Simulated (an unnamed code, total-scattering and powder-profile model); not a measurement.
# What does this PDF say?

The sample is crystalline Zn2Fe. Simulated PDF in the usual small-box form: Gaussian pair peaks weighted by bi bj/⟨b⟩² (atomic numbers for X-rays), the baseline −4πρ₀r, resolution damping and a Fourier cut at Qmax. Settings: X-ray weights (bi = Z), Uiso Zn 0.0108, Fe 0.0108 Å², Qmax 20 Å⁻¹, Qdamp 0.03 Å⁻¹, Qbroad 0 Å⁻¹, δ₂ 0 Å², r up to 20.0 Å.

```
r (Å)  G (Å⁻²)
 1.00    -0.79
 1.20    -0.90
 1.60    -1.24
 1.80    -1.36
 2.20    -1.14
 2.40     2.22
 2.60     3.06
 3.00     1.02
 3.20    -1.95
 3.40    -2.57
 3.80    -2.03
 4.00     3.07
 4.40    -2.14
 4.60    -0.50
 4.80     5.68
 5.20    -2.08
 5.40    -3.93
 5.60    -3.22
 6.00    -2.84
 6.20     0.78
 6.60     1.67
 6.80    -3.35
 7.00     1.49
 7.40     0.16
 7.60     0.92
 7.80    -4.21
 8.20    -1.97
 8.40     0.26
 8.80     2.47
 9.00    -2.32
 9.20     0.43
 9.60     1.27
 9.80    -3.72
10.00    -4.84
10.40     3.85
10.60    -0.41
11.00     5.66
11.20     2.62
11.40    -5.39
11.80    -1.33
12.00     1.69
12.20    -0.47
12.60     2.48
12.80    -2.47
13.20     5.86
13.40     1.82
13.60    -2.80
14.00    -5.00
14.20    -3.30
14.40     2.38
14.80     5.65
15.00     5.11
15.40    -5.32
15.60     2.71
15.80     1.21
16.20    -5.71
16.40    -4.28
16.60     5.36
17.00     2.47
17.20     1.25
17.60    -1.59
17.80     0.67
18.00     2.86
18.40    -3.34
18.60     1.38
18.80     1.95
19.20    -1.50
19.40     4.51
19.80    -4.25
20.00    -7.88
```

Q: Which pairs make the first peaks, at what distances and how many?

| maximum (Å) | G (Å⁻²) | heaviest pairs near it |
| --- | --- | --- |
| 2.52 | 3.6 | Zn–Fe 2.514 Å, 4 per Zn on average |
| 4.10 | 4.7 | Zn–Zn 4.106 Å, 12 per Zn on average; Fe–Fe 4.106 Å, 12 per Fe on average |

Weights bi bj/⟨b⟩² an atom pair: Zn–Zn 1.10, Zn–Fe 0.95, Fe–Fe 0.82.

Further pairs under 3.3 Å, not among the heaviest above: Zn–Zn 2.903 Å, 6 per Zn.

Some elements scatter nearly alike (Zn and Fe), so their split among the neighbours comes from the model, not from G(r).

Below the shortest distance G follows −4πρ₀r with ρ₀ = 0.0613 Å⁻³, a slope of -0.770 Å⁻³. The cut at Qmax adds ripples of period 2π/Qmax = 0.31 Å.

The structure:

Space group Fm-3m (no. 225), a = 5.8068 Å.

| site | atom | x | y | z |
| --- | --- | --- | --- | --- |
| 8c | Zn | 1/4 | 3/4 | 3/4 |
| 4a | Fe | 0 | 0 | 0 |

The structure is made up (other elements in a known structure type) and was relaxed with DFT (PBE) in that symmetry; it need not be stable.

Measured cost: 9.9 s on 4 threads of AMD EPYC 9R14 (Zen 4), shared host (unnamed code, cell relaxation, PBE, spin-polarised, Zn2Fe, 3 atoms, k-mesh 9×9×9, cutoff 420 eV).

[Logs are printed without paths, hosts, clocks, repeated set-up lines and the standing remarks that a program may print on its own settings, such as how far it seeks lower states.]

[A formula made up here can match a known compound.]
